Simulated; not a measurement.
# Quasiparticle gap of Ge3H2 (hydrogen-terminated (110) film, 3 layers), part 2 of 2

How far does one-shot GW move the PBEsol gap of Ge3H2 (hydrogen-terminated (110) film, 3 layers)?

PBEsol, then G0W0 on it, plane waves, PAW. Known limits of the many-body steps: not at the basis limit; coarse mesh for a sheet; no spin-orbit coupling.

So far. Step 2 (Bands along the symmetry lines): The gap is indirect, with the least direct gap 0.32 eV higher. Step 3 (The quasiparticle correction): The gap on the mesh goes from 1.13 eV to 2.21 eV, a correction of +1.07 eV. Between the two edge states, bare exchange in place of the xc potential would open the gap by 5.24 eV, and correlation takes back 4.16 eV.

### Step 4. What spin-orbit coupling does to the gap

The many-body steps leave out spin-orbit coupling, so its effect is taken from a two-component run, with twice the bands.

This step: DFT, PBEsol with spin-orbit coupling, plane waves, PAW; PAW set soft_1.

Contents of input.yaml:

```yaml
crystal:
  lattice:
    - [4.000810168, 0.0, 0.0]
    - [0.0, 5.658, 0.0]
    - [0.0, 0.0, 36.1]
  atoms:
    - { symbol: Ge, position: [0.0, 0.0028933732, 0.4454476019] }
    - { symbol: Ge, position: [0.0, 0.7498390327, 0.5] }
    - { symbol: Ge, position: [0.5, 0.5001609673, 0.5] }
    - { symbol: Ge, position: [0.5, 0.2471066268, 0.4454476019] }
    - { symbol: Ge, position: [0.0, 0.0028933732, 0.5545523981] }
    - { symbol: Ge, position: [0.5, 0.2471066268, 0.5545523981] }
    - { symbol: H, position: [0.0, 0.8434685722, 0.4104954559] }
    - { symbol: H, position: [0.5, 0.4065314278, 0.4104954559] }
    - { symbol: H, position: [0.0, 0.8434685722, 0.5895045441] }
    - { symbol: H, position: [0.5, 0.4065314278, 0.5895045441] }
  periodic: [true, true, false]
kpoints:
  mp_grid: { grid: [6, 4, 1] }
  band_path:
    path: [[0.0, 0.0, 0.0], [0.5, 0.0, 0.0], [0.5, 0.5, 0.0], [0.0, 0.5, 0.0]]
    npoints: 1
hamiltonian:
  xc: pbesol
  pseudopotentials: { kind: paw_fr, paw: { folder: soft_1 }, xc_functional: pbe }
scf:
  occupations: { method: fermi_dirac, width: 0.02 }
  n_extra_bands: 14
magnetization:
  noncollinear: true
  spin_orbit: true
output:
  eigenvalues: true
```

Run with:

```bash
$ dft run input.yaml --threads 3 --pin off --max-ram 92160MiB --backend cuda --events-out ev --progress --plain --runs-dir out --devices 1 --max-vram 13GiB
```

Numbers of over 12 decimals in the logs are rounded to 6 here.

The log of the run:

```text
[...]
GPUs: using 1 of 1 available (devices: 1).
[...]
non-collinear run that drives no moment, with spin-orbit: no starting moment large enough to seed its density (crystal.atoms[].spin), no starting occupations that ask for one, no magnetisation constraint and no magnetic field, so the semilocal B_xc is pinned to zero
[...]
GPU FFT provider: cuFFT
GPU libraries: cuBLAS 13.8.2, cuFFT 12.4.0, cuSOLVER 12.3.4
Crystal: 10 atoms, lattice volume = 817.181 Å³
Basis set: ecut = 420 eV, 16051 PW (Γ)
Bands: 102, of which v1, the nominal top of the filled ones, is band 88 counted from 1 (87 counted from 0)
Symmetry: 8 space group operations + 8 with time reversal
[...]
k-points: 12 of 24
Projection manifold: j_resolved (fully-relativistic pseudo-atomic orbitals)
[...]
GPU buffer pool allocated for 262440 grid points (all kernels)
[...]
SCF iter   1: F=—  HF=-25584.103477 eV  |F-HF|=—  |Δ(HF+E_count)|=         —  Δρ=2.34e-2  dr2=3.76e0  dr2_m=0.00e0 (ungated)  ethr=3.10e-3  |M|=0.00e0 ∫|m|=0.00e0 μB  |m|>n=0.0e0 m-floor=0.0e0 τ_xc=0.0e0  β_m=0.30  ⟨swp⟩=9.2  Hψ=3136  notcnv=0  defer=2
[...]
spin=Noncollinear: Resta preconditioning applied to the charge; magnetization (m_x, m_y, m_z) channels mix plain (no charge-response kernel on spin).
SCF iter   2: F=—  HF=-25583.515053 eV  |F-HF|=—  |Δ(HF+E_count)|=   5.88e-1  Δρ=1.56e-2  dr2=1.73e0  dr2_m=0.00e0 (ungated)  ethr=3.10e-3  |M|=0.00e0 ∫|m|=0.00e0 μB  |m|>n=0.0e0 m-floor=0.0e0 τ_xc=0.0e0  β_m=0.61  ⟨swp⟩=1.4  Hψ=718  notcnv=0  defer=46
[...]
SCF iter   9: F=-25583.050575 eV  HF=-25583.050575 eV  |F-HF|=1.25e-8  |Δ(HF+E_count)|=   7.79e-7  Δρ=1.06e-6  dr2=1.55e-8  dr2_m=0.00e0 (ungated)  ethr=1.14e-10  |M|=0.00e0 ∫|m|=0.00e0 μB  |m|>n=0.0e0 m-floor=0.0e0 τ_xc=0.0e0  ⟨swp⟩=18.9  Hψ=3246  notcnv=0
SCF 1 converged in 9 iterations: F = -25583.050575 eV  dr2 = 1.55e-8
[...]
concurrent solve slots: 2 of 3 are kept, ahead of what memory takes: no pass of the eigensolver takes more rounds on 2
[...]
SCF converged after 9 iterations
Magnetization: |M| = 0.0000 μB,  M = (+0.0000, +0.0000, +0.0000) μB
Absolute magnetization: 0.0000 μB (∫|m|)
  site 0: m = (+0.0000, +0.0000, +0.0000) μB, |m| = 0.0000 μB  (R = 0.64 Å)
  site 1: m = (+0.0000, +0.0000, +0.0000) μB, |m| = 0.0000 μB  (R = 1.00 Å)
  site 2: m = (+0.0000, +0.0000, +0.0000) μB, |m| = 0.0000 μB  (R = 1.00 Å)
  site 3: m = (+0.0000, +0.0000, +0.0000) μB, |m| = 0.0000 μB  (R = 0.64 Å)
  site 4: m = (+0.0000, +0.0000, +0.0000) μB, |m| = 0.0000 μB  (R = 0.64 Å)
  site 5: m = (+0.0000, +0.0000, +0.0000) μB, |m| = 0.0000 μB  (R = 0.64 Å)
  site 6: m = (+0.0000, +0.0000, +0.0000) μB, |m| = 0.0000 μB  (R = 0.64 Å)
  site 7: m = (+0.0000, +0.0000, +0.0000) μB, |m| = 0.0000 μB  (R = 0.64 Å)
  site 8: m = (+0.0000, +0.0000, +0.0000) μB, |m| = 0.0000 μB  (R = 0.64 Å)
  site 9: m = (+0.0000, +0.0000, +0.0000) μB, |m| = 0.0000 μB  (R = 0.64 Å)
Free energy (F): -25583.050575 eV
[...]
Internal energy: -25583.050575 eV  (E = F + TS)
E sigma→0 (E₀):  -25583.050575 eV
Fermi energy:    -3.927172 eV
[...]
--- Band table (eV; the first three rows and the last of 12) ---
  k-point 0: bands = [... 84 lower, -5.5835, -5.5835, -4.4949, -4.4949, -3.0410, -3.0410, -2.6536, -2.6536, ... 10 higher]
  k-point 1: bands = [... 84 lower, -5.5930, -5.5930, -5.0054, -5.0054, -3.0581, -3.0581, -2.8957, -2.8957, ... 10 higher]
  k-point 2: bands = [... 84 lower, -5.7024, -5.7024, -5.5341, -5.5341, -3.3595, -3.3595, -2.9120, -2.9120, ... 10 higher]
  k-point 11: bands = [... 84 lower, -6.3896, -6.3896, -6.3896, -6.3896, -2.3327, -2.3327, -2.3327, -2.3327, ... 10 higher]
  ° read free of the cell's end (the report's vacuum.weakly_bound_levels)
```

The job ended after 14 s (1 × NVIDIA H100 80GB HBM3 (shared by 6 runs) with 3 threads of AMD EPYC 7R13 (Zen 3), shared host; peak memory 1.3 GiB; 10 s of CPU time).

Numbers from this step:

- gap: 1.135 eV
- valence top at: Γ
- conduction bottom at: Y
- least direct gap: 1.454 eV
- cell height: 36.1 Å
- thickness between outer atoms: 6.462 Å
- ionisation potential (top face): 4.495 eV
- electron affinity (top face): 3.360 eV

The gap stands −0.01 eV against PBEsol.

With spin-orbit coupling the PBEsol gap goes from 1.141 eV to 1.135 eV, a change of −0.006 eV, read at the same corners and edge points and on the mesh. Added to the G0W0 gap, 2.207 eV, it gives 2.201 eV.

### Step 5. What came out

| Property | Result |
| --- | --- |
| PBEsol gap | 1.14 eV, indirect |
| G0W0 gap on the mesh | 2.21 eV, from k = Γ to k = (0.000, -0.500, 0.000) |
| with the spin-orbit change | 2.20 eV |
| GW settings | 4×4×1 mesh, 1205 empty bands, screening to 75 eV, PAW set soft_1 files |
| known limits | not at the basis limit; coarse mesh for a sheet |

What this shows: The correction moves the gap on the mesh from 1.13 eV to 2.21 eV (+1.07 eV): the valence edge shifts by −0.47 eV and the conduction edge by +0.60 eV on the run's own scale; in a sheet such absolute shifts are far from their band limit. Z is 0.75 and 0.75 at the edges, as usual for well-defined quasiparticles. The GW step took 97 s, about 4.9 times the 20 s of the PBEsol step. The run is at finite bands, cutoff and mesh; with a second rung (531 bands and 41 eV gave 2.09 eV, 1249 bands and 75 eV 2.21 eV), a line in one over the bands estimates the limit at 2.29 eV on this mesh. In a film the band edges may be surface states, so its gap need not approach the bulk's. At these cutoffs the gaps of films stand short of the band limit, often by tenths of an eV, while the trend with thickness is less touched. The mesh in the plane is coarse for a sheet; gap and any exciton binding can still move on denser ones.

[Paths, hosts, dates, memory and timing lines, banners, echoed tables and standing remarks are left out of the program output.]

[Logs are printed without paths, hosts, clocks, repeated set-up lines and the standing remarks that a program may print on its own settings, such as how far it seeks lower states.]

[Runs of the session that timed out or met a known fault of the program may be left out.]

[Cells called generated may have been cut or substituted from an entry of the Crystallography Open Database or the Materials Project.]

[Hosts, paths, dates, database ids (printed as entryN), source tags and the programs' standing remarks are cut or masked in the printed files.]
